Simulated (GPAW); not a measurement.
# Near-edge structure at the Zn K edge of ZnSe (Stilleite, F-43m)

How does the Zn K edge of ZnSe (Stilleite, F-43m) move when the bonds are compressed or stretched?

Calculated with GPAW 26.7.0; X-ray absorption from dipole matrix elements to empty bands, plane-wave PAW PBE.

**1. Starting point**

The structure is cubic, space group F-43m (No. 216). Conventional cell: a = 5.668 Å, b = 5.668 Å, c = 5.668 Å, α = 90.00°, β = 90.00°, γ = 90.00°. Se has 4 Zn at 2.45 Å nearest. Nearest to Zn lie 4 Se at 2.45 Å. Farther neighbours and most contacts between anions are not listed.

Structure file:

```
Se Zn
1.0
     0.00000    2.83380    2.83380
     2.83380    0.00000    2.83380
     2.83380    2.83380    0.00000
Se Zn
1 1
Direct
  0.75000 0.75000 0.75000
  0.00000 0.00000 0.00000
```

**2. The field without a hole**

The ground state comes first: it tells whether the system has a gap, which decides how the excited electron is treated.

Contents of scf.py:

```python
import numpy as np
from ase import Atoms
from ase.parallel import parprint, paropen
from gpaw import GPAW, PW, FermiDirac, Mixer, MixerDif, setup_paths
from gpaw.test import gen
setup_paths.insert(0, '.')
gen('Zn', name='nch1s', xcname='PBE', corehole=(1, 0, 0), write_xml=True)
from gpaw.mpi import world
world.barrier()

atoms = Atoms('SeZn',
    cell=[[0, 2.8338, 2.8338],
     [2.8338, 0, 2.8338],
     [2.8338, 2.8338, 0]],
    scaled_positions=[[0.75, 0.75, 0.75],
     [0, 0, 0]],
    pbc=True)
atoms.calc = calc = GPAW(legacy_gpaw=True, mode=PW(430, force_complex_dtype=True), xc='PBE', setups={1: 'nch1s'},
    kpts={'size': (8, 8, 8), 'gamma': True}, occupations=FermiDirac(0.05),
    charge=0, mixer=Mixer(0.1, 5, 50), maxiter=150,
    convergence={'density': 0.0001, 'eigenstates': 1e-6}, txt='scf.txt')
energy = atoms.get_potential_energy() + calc.get_reference_energy()
ef = calc.get_fermi_level()
out = dict(energy=energy, fermi=ef, forces=atoms.get_forces().tolist())
parprint(f'all-electron energy {energy:.4f} eV, Fermi level {ef:.4f} eV')
ev = np.array([[calc.get_eigenvalues(k, s) for k in range(len(calc.get_ibz_k_points()))] for s in range(calc.get_number_of_spins())])
out['homo'], out['lumo'], out['counts'] = ev[ev < ef].max(), ev[ev > ef].min(), sorted(set((ev < ef).sum((0, 2)).tolist()))
out['filled'] = (ev[:, 0] < ef).sum(1).tolist()
import json
with paropen('out.json', 'w') as f:
    json.dump(out, f)
```

Started as:

```console
> OMP_NUM_THREADS=1 mpirun -n 4 gpaw python scf.py
```

Numbers of over 12 decimals in the logs are rounded to 6 here.

The program printed:

```text
Input parameters:
  convergence: {density: 0.0001,
                eigenstates: 1e-06}
  kpts: {gamma: True,
         size: (8, 8, 8)}
  maxiter: 150
  mixer: {backend: pulay,
          beta: 0.1,
          method: separate,
          nmaxold: 5,
          weight: 50}
  mode: {ecut: 430.0,
         force_complex_dtype: True,
         name: pw}
  occupations: {fixmagmom: False,
                name: fermi-dirac,
                width: 0.05}
  setups: {1: nch1s}
  xc: PBE

Initialize ...

[... PAW data sets ...]

Reference energy: -114964.859495  # eV

Spin-paired calculation

[... convergence settings ...]
Symmetries present (total): 24
  [... symmetry matrices ...]

512 k-points: 8 x 8 x 8 Monkhorst-Pack grid + [1/16,1/16,1/16]
29 k-points in the irreducible part of the Brillouin zone
       k-points in crystal coordinates                weights
   0:     0.00000000    0.00000000    0.00000000          1/512
   1:     0.12500000    0.12500000    0.00000000          6/512
   2:     0.12500000    0.12500000    0.12500000          8/512
   3:     0.25000000    0.12500000    0.12500000         12/512
   4:     0.25000000    0.25000000    0.00000000          6/512
   5:     0.25000000    0.25000000    0.12500000         24/512
   6:     0.25000000    0.25000000    0.25000000          8/512
   7:     0.37500000    0.25000000   -0.37500000         24/512
   8:     0.37500000    0.25000000    0.12500000         24/512
   9:     0.37500000    0.25000000    0.25000000         24/512
          ...
  28:     0.50000000    0.50000000    0.50000000          4/512

Wave functions: Plane wave expansion
  Cutoff energy: 430.000 eV
  Number of coefficients (min, max): 902, 941
  Pulay-stress correction: 0.000000 eV/Ang^3 (de/decut=0.000000)
  Using FFTW library
  Wavefunction extrapolation:
    Improved wavefunction reuse through dual PAW basis

Occupation numbers: Fermi-Dirac:
  width: 0.0500  # eV

Eigensolver
   Davidson(niter=2)

Densities:
  Coarse grid: 20*20*20 grid
  Fine grid: 40*40*40 grid
  Total Charge: 0.000000

Density mixing:
  Method: separate
  Backend: pulay
  Linear mixing parameter: 0.1
  old densities: 5
  Width of damping distribution: 1.1
  Damping of long wavelength oscillations: 50

[... Hamiltonian set-up ...]
Number of atoms: 2
Number of atomic orbitals: 13
Number of bands in calculation: 13
Number of valence electrons: 18
Bands to converge: occupied

... initialized

Initializing position-dependent things.

Density initialized from atomic densities
Creating initial wave functions:
  13 bands from LCAO basis set

                    Se

       Zn

Atomic positions and initial magnetic moments

Positions:
   0 Se     4.250700    4.250700    4.250700    ( 0.0000,  0.0000,  0.0000)
   1 Zn     0.000000    0.000000    0.000000    ( 0.0000,  0.0000,  0.0000)

Unit cell:
           periodic     x           y           z      points  spacing
  1. axis:    yes    0.000000    2.833800    2.833800    20     0.1636
  2. axis:    yes    2.833800    0.000000    2.833800    20     0.1636
  3. axis:    yes    2.833800    2.833800    0.000000    20     0.1636

  Lengths:   4.007598   4.007598   4.007598
  Angles:   60.000000  60.000000  60.000000

Effective grid spacing dv^(1/3) = 0.1785

iter:   1    -6.220726
iter:   2    -6.201949   -0.82  -1.23
iter:   3    -6.077446   -1.26  -1.30
iter:   4    -6.086540   -2.13  -1.63
iter:   5    -6.300269   -0.96  -1.69
iter:   6    -6.114924   -1.99  -1.82
iter:   7    -6.081634   -2.14  -2.21
iter:   8    -6.072835   -2.44  -2.44
iter:   9    -6.072947c  -3.58  -3.07
iter:  10    -6.072985c  -4.46  -3.21
iter:  11    -6.072844c  -3.96  -3.32
iter:  12    -6.072836c  -5.49  -4.10c
iter:  13    -6.072833c  -6.17c -4.22c

Converged after 13 iterations.

Dipole moment: (3.605474, 3.605474, 3.605474) |e|*Ang

Energy contributions relative to reference atoms: (reference = -114964.859495)

Kinetic:        +13.250640
Potential:      -11.236864
External:        +0.000000
XC:              -8.012609
Entropy (-ST):   -0.000000
Local:           -0.074000
SIC:             +0.000000
--------------------------
Free energy:     -6.072833
Extrapolated:    -6.072833

Showing only first 2 kpts
 Kpt  Band  Eigenvalues  Occupancy
  0     7      3.87203    2.00000
  0     8      3.87203    2.00000
  0     9      5.17030    0.00001
  0    10      9.68447    0.00000

  1     7      3.44857    2.00000
  1     8      3.44857    2.00000
  1     9      6.59562    0.00000
  1    10      8.94038    0.00000

Fermi level: 4.55571

Gap: 1.298 eV
Transition (v -> c):
  (s=0, k=0, n=8, [0.00, 0.00, 0.00]) -> (s=0, k=0, n=9, [0.00, 0.00, 0.00])
No difference between direct/indirect transitions

Forces in eV/Ang:
  0 Se    0.00000   -0.00000    0.00000
  1 Zn    0.00000   -0.00000    0.00000
Scalar-relativistic atomic PBE calculation for Zn (Zinc, Z=30)
Core hole in 1s state (1s occupation: 2.0)
600 radial gridpoints.
|------------------------------------------------|
|------------------------------------------------|
[... the atom generator's iteration count ...]

Energy contributions:
-------------------------
Kinetic:    +1823.613160
XC:           -71.504391
Potential:  -3547.729445
-------------------------
Total:      -1795.620676

state      eigenvalue         ekin         rmax
-----------------------------------------------
1s^2.0 :  -349.886846   450.954911        0.033
2s^2.0 :   -42.553114    85.456797        0.189
2p^6.0 :   -36.898923    83.258415        0.152
3s^2.0 :    -4.747216    18.925213        0.588
3p^6.0 :    -3.065290    16.692437        0.592
3d^10.0:    -0.372700    11.038803        0.566
4s^2.0 :    -0.219651     1.423087        2.092
4p^0.0 :    -0.041035     0.518678        3.084
-----------------------------------------------
(units: Bohr and Hartree)

Generating PAW setup
Kinetic energy of the core from tauc = 1727.898395
Cutoffs:
rc(s)=2.430
rc(p)=2.400
rc(d)=2.230
rc(vbar)=2.260
rc(comp)=2.200
rc(nct)=2.430

Kinetic energy of the core states: 1710.378955
Charge: 0.0
Core electrons: 18.0
Valence electrons: 12.0
Pseudo-core charge: 0.104275
Shape function alpha=2.066
Pseudo-electron charge 3.892839
state    eigenvalue         norm
--------------------------------
4s(2) :    -0.219651     1.125459
*s    :     0.780349
4p(0) :    -0.041035     1.007410
*p    :     0.958965
3d(10):    -0.372700     0.153765
*d    :     0.627300
--------------------------------

Diagonalizing with gridspacing h=0.050

state   all-electron     PAW
-------------------------------
4s:      -0.219651    -0.219820
4p:      -0.041035    -0.041071
3d:      -0.372700    -0.373322
*f:                    0.071886
-------------------------------
all-electron energy -114970.9323 eV, Fermi level 4.5557 eV
```

Wall time 6.6 s (4 MPI ranks of Arm Neoverse V1, shared host); peak memory 0.17 GiB.

The mesh shows a gap of 1.30 eV, so the hole is first treated in a charged cell, without the excited electron.

**3. Supercell without a hole, the energy reference**

The photon energy needs a difference of total energies, so the cell and mesh of the coming hole run are first run without a hole.

Edit scf.py of step 2 so:

```diff
@@ -10,11 +10,17 @@
 
-atoms = Atoms('SeZn',
-    cell=[[0, 2.8338, 2.8338],
-     [2.8338, 0, 2.8338],
-     [2.8338, 2.8338, 0]],
+atoms = Atoms('Se4Zn4',
+    cell=[[0, 0, 5.6676],
+     [5.6676, 0, 0],
+     [0, 5.6676, 0]],
     scaled_positions=[[0.75, 0.75, 0.75],
-     [0, 0, 0]],
+     [0.75, 0.25, 0.25],
+     [0.25, 0.25, 0.75],
+     [0.25, 0.75, 0.25],
+     [0, 0, 0],
+     [0, 0.5, 0.5],
+     [0.5, 0.5, 0],
+     [0.5, 0, 0.5]],
     pbc=True)
-atoms.calc = calc = GPAW(legacy_gpaw=True, mode=PW(430, force_complex_dtype=True), xc='PBE', setups={1: 'nch1s'},
-    kpts={'size': (8, 8, 8), 'gamma': True}, occupations=FermiDirac(0.05),
+atoms.calc = calc = GPAW(legacy_gpaw=True, mode=PW(430, force_complex_dtype=True), xc='PBE', setups={4: 'nch1s'},
+    kpts={'size': (3, 3, 3), 'gamma': True}, occupations=FermiDirac(0.02),
     charge=0, mixer=Mixer(0.1, 5, 50), maxiter=150,
```

The program printed:

```text
Input parameters:
  convergence: {density: 0.0001,
                eigenstates: 1e-06}
  kpts: {gamma: True,
         size: (3, 3, 3)}
  maxiter: 150
  mixer: {backend: pulay,
          beta: 0.1,
          method: separate,
          nmaxold: 5,
          weight: 50}
  mode: {ecut: 430.0,
         force_complex_dtype: True,
         name: pw}
  occupations: {fixmagmom: False,
                name: fermi-dirac,
[...]
*s    :     0.780349
4p(0) :    -0.041035     1.007410
*p    :     0.958965
3d(10):    -0.372700     0.153765
*d    :     0.627300
--------------------------------

Diagonalizing with gridspacing h=0.050

state   all-electron     PAW
-------------------------------
4s:      -0.219651    -0.219820
4p:      -0.041035    -0.041071
3d:      -0.372700    -0.373322
*f:                    0.071886
-------------------------------
all-electron energy -459883.7032 eV, Fermi level 4.3695 eV
[key lines of the parts left out:]
Converged after 16 iterations.
Dipole moment: (-0.000000, -0.000000, -0.000000) |e|*Ang
Free energy:    -24.267394
Fermi level: 4.36951
```

Elapsed: 11 s, on 4 MPI ranks; peak memory 0.22 GiB.

Reference energy: -459883.703 eV with the cores included.

(Part 1 of 3 ends here.)

[Banner, clock and machine lines of the logs are left out without a mark of their own.]

[Logs are printed without paths, hosts, clocks, repeated set-up lines and the standing remarks that a program may print on its own settings, such as how far it seeks lower states.]

[Hosts, paths, dates, database ids (printed as entryN), source tags and the programs' standing remarks are cut or masked in the printed files.]

[Lists of maxima count a maximum above −3 eV only where it reaches 4 % of the highest in the window and stands out from its surroundings by 2 % of it (1.5 % where it reaches 55 %); shoulders and weaker maxima are passed over, and of the rest the first, up to two pre-edge ones and the few strongest are named.]
